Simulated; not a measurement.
Computed results, one entry a study.

**Stack of Bi2Te3 quintuple layer under bismuthene, shifted by a third of the diagonal in a perpendicular field**

The cell holds 7 atoms: 3 Te and 4 Bi. Cell: a = 4.344 Å, b = 4.344 Å, c = 30.033 Å, α = 90.0°, β = 90.0°, γ = 120.0°. Regions: layer 1: Bi2Te3 quintuple layer, 5 atoms (3 Te and 2 Bi); layer 2: bismuthene, 2 atoms (2 Bi). Vacuum lies along c.

```
method                                                  : plane-wave DFT, PBE-D3(BJ), built-in PAW (and 3 further levels or steps)
program                                                 : unnamed code
settings of one run                                     : cutoff 420 eV, 12×12×1 k-mesh, smearing width 0.05 eV, 2 layers
cost                                                    : 11 runs, 24 min in all on 8 threads of Arm Neoverse N1, shared host (the runs of this entry)
notes                                                   : The program’s warnings: xc potential rough in thin density. Semilocal functionals give gaps that are too small, and excitons are not included. The field series itself is without spin-orbit coupling.
gap without field                                       : 0.234 eV
ionisation energy, upper face                           : 4.23 eV
electron affinity, upper face                           : 4.00 eV
step between the vacuum levels                          : -0.305 eV
equivalent conductor thickness, atoms held              : 14.6 Å
largest split over 2k that stays linear in k at 0.1 V/Å : 2.84 eV Å
```

The induced dipole equals that of a perfect conductor 14.55 Å thick, while the outer atoms lie 12.03 Å apart; an out-of-plane ε follows only once a thickness t is chosen, by 1 − 1/ε = 14.55 Å / t. The two faces differ: the vacuum level above lies 0.30 eV lower than the one below.

[Logs are printed without paths, hosts, clocks, repeated set-up lines and the standing remarks that a program may print on its own settings, such as how far it seeks lower states.]

[Hosts, paths, dates, database ids (printed as entryN), source tags and the programs' standing remarks are cut or masked in the printed files.]

[Maps of the electrostatic potential energy from the program leave out the sawtooth potential of an applied field or a dipole correction, so their vacuum need not be flat; planar profiles and work functions include it.]
